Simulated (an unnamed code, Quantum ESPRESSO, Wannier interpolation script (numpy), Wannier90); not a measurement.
# Berry curvature and Hall response of free-standing square Rh monolayer, spacing 3.069 A, part 3 of 3

Aim: the intrinsic anomalous Hall and Nernst conductivities of free-standing square Rh monolayer, spacing 3.069 A, and how far they are converged.

Quantum ESPRESSO and Wannier90; PBE, plane waves, spinors with spin–orbit coupling; Wannier interpolation.

So far. Step 2 (Self-consistent run): The run ends ferromagnetic, in the typed pattern.

### 9. Sums over the zone

Level of this step: Wannier interpolation of PBE plane-wave DFT on spinors with spin-orbit coupling, PseudoDojo norm-conserving fully relativistic potentials; rigid bands, intrinsic parts; majority spin along the axis (Wannier interpolation script (numpy)).

Now the model is summed over the zone. Several meshes show the convergence; the finer ones use the symmetry of the state to skip equivalent points.

A script takes Wannier90's subspace and gauge as they are, with no iterations of its own, and reads the exact spin matrices. Pairs of states closer than 0.02 eV are damped in the spin and orbital sums (the key broadening serves the optics alone). Meshes are rounded to multiples of the Wannier mesh, and the results are averaged over the point group, which imposes its zeros and equalities. The key l_leaves_out drops the listed p shells from the orbital operator. The cell holds 14.0 Å along the normal, vacuum included. Logs give S/cm of that cell; tables and results give the sheet's conductance, and components with a current or field along the normal have no meaning. The axis is that of the majority spin, which the programs print as a positive magnetization.

berry.in

```
seed = w
model = wannier90
reduce_mesh = true
fermi_energy = -2.24224
temperature = 300
threads = 2
electrons = 9
moments = -0.000 -0.000 1.585
meshes = 55 55 1  115 115 1  170 170 1
outer_window = -5.5 23.78
frozen_window = -5.5 0.76
l_leaves_out = 2  # p shells of the metals
broadening = 0.1
plane = -0.5 -0.5 -0.0  1 0 0  0 1 0
plane_points = 61
node_window = 0.2
node_mesh = 14
```

Started as:

```bash
python berry.py berry.in
```

Log:

```text
Wannier interpolation of Berry-phase quantities

 bands 81, functions 18, k-points 25 (5 5 1), neighbours 6
 states in the outer window: 76 to 80; frozen: 10 to 14
 subspace: Omega_I = 17.9551 A^2 [...]; least singular value of the projections 2.22e-01; [...]; share on the trial orbitals 0.9882
 total spread 22.7676 A^2
   n      centre (A)                     spread (A^2)
   1    0.0073   -0.0024    7.9427     1.4126
   2    0.0007   -0.0017    7.9638     1.4709
   3   -0.0032   -0.0002    6.0546     1.4140
   4   -0.0017    0.0027    6.0389     1.4694
   5   -0.4855   -0.4790    7.0063     1.4953
   6    0.4980    0.4976    6.9981     1.5202
[...]
sums are averaged over 16 operations of the point group (8 with time reversal)
 Fermi level of the model for 9 electrons at 300 K: -2.2358 eV (+6 meV from the typed one)
 model ready after 1 s

 anomalous Hall conductivity at the Fermi level (S/cm)
   mesh            T = 0: yz          zx          xy    |  T: yz          zx          xy       seconds   points summed
   55   55    1          0.0         0.0       428.1  |         0.0         0.0       359.8       1.2      3025
  115  115    1          0.0         0.0       420.3  |         0.0         0.0       360.1       0.8      1950
  170  170    1          0.0         0.0       421.8  |         0.0         0.0       361.9       1.6      4275
 mesh 55 55 1: spin Hall z:xy x:yz y:zx     151.6      -0.4       2.0; orbital     476.1    -221.0    -153.8; Nernst   0.000   0.000   1.296
 mesh 115 115 1: spin Hall z:xy x:yz y:zx     149.6      -0.4       2.2; orbital     477.7    -221.0    -154.0; Nernst   0.000   0.000   1.318
 mesh 170 170 1: spin Hall z:xy x:yz y:zx     150.2      -0.4       2.2; orbital     478.1    -221.0    -154.1; Nernst   0.000   0.000   1.309
 largest part removed by the averaging on the shifted mesh 55 55 1 (noise of model and mesh): ahc 0, shc 1, ohc 1

 at the Fermi level, T = 300 K: states below 9.000, density of states 3.705 /eV a cell
 anomalous Nernst conductivity yz zx xy (A/(m K)):     0.000     0.000     1.309
 plasma energies xx yy zz (eV):    2.881    2.881    0.000
 spin moment of the model (muB):    0.000    0.000    1.633
 orbital moment about the atoms (muB):   0.0000   0.0000   0.3611
 spin Hall conductivity ((hbar/e) S/cm); rows current, columns field
   x         0.0        0.0        0.0
             0.0        0.0       -0.4
             0.0       -2.2        0.0
   y         0.0        0.0        0.4
             0.0        0.0        0.0
             2.2        0.0        0.0
   z         0.0      150.2        0.0
          -150.2        0.0        0.0
             0.0        0.0        0.0
 orbital (atom-centred) Hall conductivity ((hbar/e) S/cm); rows current, columns field
   x         0.0        0.0        0.0
             0.0        0.0     -221.0
             0.0      154.1        0.0
   y         0.0        0.0      221.0
             0.0        0.0        0.0
          -154.1        0.0        0.0
   z         0.0      478.1        0.0
          -478.1        0.0        0.0
             0.0        0.0        0.0
[...]
curvature map on 61 x 61 points: largest |Omega| x y z (A^2)        0.0        0.0      288.8

 touching points of neighbouring bands within 0.2 eV: 21 found (1 s; the search isn't exhaustive)
    k (fractional)              lower band  E-EF (eV)  Chern number
  -0.4198   0.1520   0.0000        9       0.103 line or unresolved
   0.1524  -0.4183   0.0000        9       0.102 line or unresolved
  -0.2985  -0.1998   0.0000        9      -0.099 line or unresolved
  -0.1991  -0.3005   0.0000        9      -0.096 line or unresolved
  -0.2021   0.2872   0.0000        9      -0.113 line or unresolved
   0.2878  -0.2020   0.0000        9      -0.112 line or unresolved
   0.1534  -0.1237   0.0000        9      -0.174 line or unresolved
  -0.1278   0.1513   0.0000        9      -0.172 line or unresolved
   0.1482   0.4362   0.0000        9       0.119 line or unresolved
   0.4361   0.1482   0.0000        9       0.119 line or unresolved
  -0.4779  -0.1423   0.0000        9       0.142 line or unresolved
  -0.1419  -0.4860   0.0000        9       0.144 line or unresolved
  -0.1525  -0.1256   0.0000        9      -0.173 line or unresolved
   0.2002  -0.2969   0.0000        9      -0.101 line or unresolved
  -0.2955   0.2006   0.0000        9      -0.103 line or unresolved
   0.2841   0.1849   0.0000        9      -0.108 line or unresolved
   0.1849   0.2841   0.0000        9      -0.108 line or unresolved
   0.1643   0.0846   0.0000        9      -0.190 line or unresolved
   0.0850   0.1642   0.0000        9      -0.190 line or unresolved
  -0.3519   0.0127   0.0000        9       0.132 line or unresolved
   0.0141  -0.3517   0.0000        9       0.131 line or unresolved

 done after 6 s
```

Wall time 7 s (2 threads of Intel Xeon at 2.70GHz, shared host); peak memory 0.13 GiB; 11 s of CPU time.

The model follows the run's bands within 1.5 eV of the Fermi energy to 4.4 meV r.m.s. and 20 meV at worst, inside the 50 and 400 meV that were set as limits.

On the meshes from coarse to fine the Hall conductance at 300 K reads 1.300, 1.301 and 1.308 e²/h. The last step changes it by under 1 %, so at the Fermi energy the sum has settled for this model.

On the meshes from coarse to fine the spin Hall component z:xy at 300 K reads 0.548, 0.541 and 0.543 (hbar/e) e²/h. The last step changes it by under 1 %, so at the Fermi energy the sum has settled for this model.

T = 300 K, mesh [170, 170, 1]. The anomalous Hall conductivity, xy by shift of the Fermi energy, zero at the neutral filling:

shift of the Fermi energy (eV), anomalous Hall conductivity, xy (e²/h) and a bar from the least value:
```
    -1.50       0.39 #####################
    -1.40       0.12 ###################
    -1.30      -1.00 ############
    -1.20      -1.45 #########
    -1.10      -2.01 #####
    -1.00      -2.52 ##
    -0.90      -2.16 ####
    -0.80      -2.10 ####
    -0.65      -2.76 
    -0.55      -0.98 ############
    -0.45      -0.72 ##############
    -0.35      -0.06 ##################
    -0.25       0.53 ######################
    -0.15       1.14 ##########################
    -0.05       1.50 #############################
     0.00       1.31 ###########################
     0.05       0.86 ########################
     0.15       1.36 ############################
     0.25       1.71 ##############################
     0.35       0.78 ########################
     0.45       0.30 #####################
     0.55       0.18 ####################
     0.65       0.14 ###################
     0.80       0.10 ###################
     0.90       0.09 ###################
     1.00       0.08 ###################
     1.10       0.07 ###################
     1.20       0.06 ###################
     1.30       0.06 ###################
     1.40       0.05 ###################
     1.50       0.05 ###################
```

T = 300 K, mesh [170, 170, 1]. The anomalous Nernst conductivity, xy by shift of the Fermi energy, zero at the neutral filling:

```csv
shift of the Fermi energy (eV),"anomalous Nernst conductivity, xy (nA/K)"
-1.50,-0.424
-1.40,2.72
-1.30,1.95
-1.20,1.55
-1.10,1.29
-1.00,0.853
-0.90,-1.15
-0.80,0.65
-0.65,-2.87
-0.55,-2.88
-0.45,-0.34
-0.35,-2.21
-0.25,-1.56
-0.15,-1.59
-0.05,0.132
0.00,1.83
0.05,1.65
0.15,-3.33
0.25,2.26
0.35,1.90
0.45,0.756
0.55,0.188
0.65,0.087
0.80,0.048
0.90,0.035
1.00,0.027
1.10,0.022
1.20,0.021
1.30,0.018
1.40,0.015
1.50,0.013
```

Bands and moments of 0 K. Table of anomalous Nernst conductivity, xy by T:

```csv
T (K),"anomalous Nernst conductivity, xy (nA/K)"
50,0.487
100,0.981
150,1.39
200,1.67
300,1.83
400,1.57
500,1.11
```

T = 300 K, mesh [170, 170, 1]. The spin Hall conductivity, z:xy by shift of the Fermi energy, zero at the neutral filling:

```csv
shift of the Fermi energy (eV),"spin Hall conductivity, z:xy ((hbar/e) e²/h)"
-1.50,0.019
-1.40,-0.047
-1.30,-0.04
-1.20,-0.074
-1.10,0.086
-1.00,0.63
-0.90,0.241
-0.80,-0.363
-0.65,-0.216
-0.55,-0.158
-0.45,-0.129
-0.35,0.141
-0.25,0.305
-0.15,0.392
-0.05,0.59
0.00,0.543
0.05,0.355
0.15,0.575
0.25,0.655
0.35,0.087
0.45,0.108
0.55,0.125
0.65,0.115
0.80,0.099
0.90,0.091
1.00,0.085
1.10,0.079
1.20,0.073
1.30,0.068
1.40,0.064
1.50,0.06
```

Sign(Ω) log10(1 + |Ω|/Å²), Ω along z of the filled states over k along [1.0, 0.0, 0.0] and k along [0.0, 1.0, 0.0].

Ten even steps from '0' (-1.51) to '9' (1.22), each cell a mean:
```
555556655555444444555556655555
555556665554322223455566655555
555557765543100001345567755555
555569755444101101444557965555
667887544233222222332445788766
556655434444444444444434556655
555544344444444444444443445555
555444244333334433333442444555
544333344322233332223443333445
432001344432555555234443100234
431001344433555555334443100134
431001344433555555334443100134
442001344432555555234443100234
544333344322233332223443333445
555444244333334433333442444555
555544344444444444444443445555
556655434444444444444434556655
667887544233222222332445788766
555569755444101101444557965555
555557765543100001345567755555
555556665554322223455566655555
555556655555444444555556655555
```
Columns: k along [1.0, 0.0, 0.0] from -0.5 to 0.5; rows upwards: k along [0.0, 1.0, 0.0] from -0.5 to 0.5.

### 10. Spin Hall conductivity by postw90

postw90 gives one component by its own formula, as a check of size and sign.

w.win

```
(the same file with)
berry = true
berry_task = shc
shc_method = qiao
berry_kmesh = 50 50 1
shc_alpha = 1
shc_beta = 2
shc_gamma = 3
kubo_adpt_smr = false
kubo_smr_fixed_en_width = 0.1
fermi_energy_min = -3.2422
fermi_energy_max = -1.2422
fermi_energy_step = 0.1
```

Started as:

```bash
OMP_NUM_THREADS=1 mpirun -n 2 postw90.x w > shc.out
```

Log:

```text
[excerpt: banners, tables of k-points and intermediate centres left out]
                                    SYSTEM
                                    ------
                              Lattice Vectors (Ang)
                    a_1     3.069000   0.000000   0.000000
                    a_2     0.000000   3.069000   0.000000
                    a_3     0.000000   0.000000  14.000000
                   Unit Cell Volume:     131.86265  (Ang^3)
                        Reciprocal-Space Vectors (Ang^-1)
                    b_1     2.047307   0.000000   0.000000
                    b_2     0.000000   2.047307   0.000000
                    b_3     0.000000   0.000000   0.448799
 *----------------------------------------------------------------------------*
 |   Site       Fractional Coordinate          Cartesian Coordinate (Ang)     |
 +----------------------------------------------------------------------------+
 | rh   1   0.00000   0.00000   0.50000   |    0.00000   0.00000   7.00000    |
 *----------------------------------------------------------------------------*
 *-------------------------------- POSTW90 -----------------------------------*
 |  Number of Wannier Functions               :                18             |
 |  Number of electrons per state             :                 1             |
 |  Scissor shift applied to conduction bands :             0.000             |
 |  Number of valence bands                   :       not defined             |
 |  Fermi energy     :      21 steps from   -3.242 to   -1.242 eV             |
 |  Output verbosity (1=low, 5=high)          :                 1             |
 |  Timing Level (1=low, 5=high)              :                 1             |
 |  Optimisation (0=memory, 3=speed)          :                 3             |
[... cut ...]
 | Completeness relation is fully satisfied [Eq. (B1), PRB 56, 12847 (1997)]  |
 +----------------------------------------------------------------------------+
 |                  b_k Vectors (Ang^-1) and Weights (Ang^2)                  |
 |                  ----------------------------------------                  |
 |            No.         b_k(x)      b_k(y)      b_k(z)        w_b           |
 |            ---        --------------------------------     --------        |
 +----------------------------------------------------------------------------+
 |                           b_k Directions (Ang^-1)                          |
 |                           -----------------------                          |
 |            No.           x           y           z                         |
 |            ---        --------------------------------                     |
 +----------------------------------------------------------------------------+
 Reading restart information from file w.chk :
 written on   at 20:32:01 ... done
 Reading overlaps from w.mmn in get_AA_R
 Computed and read Wannier centres different. This can happen for guiding_centres=T
 Reading spin matrices from w.spn in get_SS_R : Created
 Reading spin matrices from w.spn in get_SHC_R : Created
 Reading overlaps from w.mmn in get_SHC_R
 Properties calculated in module  b e r r y
   * Spin Hall Conductivity
     Qiao's SHC (Phys.Rev.B 98.214402)
     Fermi energy scan
 Calculation started
 Interpolation grid: 50 50 1
 Using fixed smearing
       fixed smearing width    0.100 eV
 Output data files related to Spin Hall conductivity:
   * w-shc-fermiscan.dat
 All done: postw90 exiting
```

T = 0 K, mesh [50, 50, 1]. The spin Hall conductivity, z:xy by shift of the Fermi energy, zero at the Fermi energy typed for the model:

```csv
shift of the Fermi energy (eV),"spin Hall conductivity, z:xy ((hbar/e) e²/h)"
-1.000,0.575
-0.900,0.225
-0.800,-0.327
-0.700,-0.371
-0.600,-0.108
-0.500,-0.076
-0.400,0.059
-0.300,0.248
-0.200,0.345
-0.100,0.46
0.000,0.652
0.100,0.353
0.200,0.811
0.300,0.294
0.400,0.181
0.500,0.103
0.600,0.107
0.700,0.091
0.800,0.077
0.900,0.072
1.000,0.06
```

The scan is centred on the Fermi energy typed for the model. At zero temperature and on this coarse mesh it is a rough check: at zero shift it gives 0.652 against 0.543 from the script's dense sum.

### 11. Size in conductance quanta

The log gives 361.9 S/cm for a cell 14.00 Å high. A sheet's conductance is that value times the height: 361.9 S/cm × 14.00×10⁻⁸ cm = 5.067×10⁻⁵ S. One quantum is e²/h = 3.874×10⁻⁵ S, so the sheet carries 1.308 e²/h, whatever the vacuum.

### 12. Summary of results

- state: ferromagnetic
- anomalous Hall conductivity at 300 K, σ_xy: 1.308 e²/h
- anomalous Nernst conductivity at 300 K, α_xy: 1.83 nA/K
- spin Hall conductivity z:xy (spin:current,field) at 300 K: 0.543 (hbar/e) e²/h
- Wannier functions: 18, miss along the path 4.4 meV r.m.s. near the Fermi energy

What this shows: At 300 K the intrinsic Hall conductivity of the sheet is 1.31 e²/h. The spin Hall conductivity z:xy is 0.543 (hbar/e) e²/h. Within ±1.0 eV this spin Hall component is largest in size, about 0.8, with the Fermi energy shifted by 0.20 eV, and it changes sign in that range; away from zero shift the mesh wasn't checked. A shift of the Fermi energy by ±0.1 eV moves the largest component between 0.79 and 1.50 e²/h, so doping, disorder or another functional can change it much. The curvature is concentrated in small spots (up to 289 Å² on the map), which is why the sums need dense meshes. In the results only the spin Hall component with the spin along the moments is given; where spin–orbit splittings are small, it also hangs on the damping of close pairs (0.02 eV here). Only the intrinsic part is computed; wherever there are carriers, scattering adds side-jump and skew parts of either sign. The typed magnetic state was kept; it was not shown to be the lowest, and a real sample may order otherwise. The atoms were not relaxed.

[Logs and program files are shortened in this print: banners, set-up blocks, solver, clock and traceback lines can be left out without a mark of their own.]

[Logs are printed without paths, hosts, clocks, repeated set-up lines and the standing remarks that a program may print on its own settings, such as how far it seeks lower states.]

[Hosts, paths, dates, database ids (printed as entryN), source tags and the programs' standing remarks are cut or masked in the printed files.]

[Where a cell is said to come from a database of computed structures, the database is the Materials Project.]

[Lattice constants of own cells that a recipe calls measured were typed without a cited source.]

[This study's Quantum ESPRESSO runs used version 7.5.]
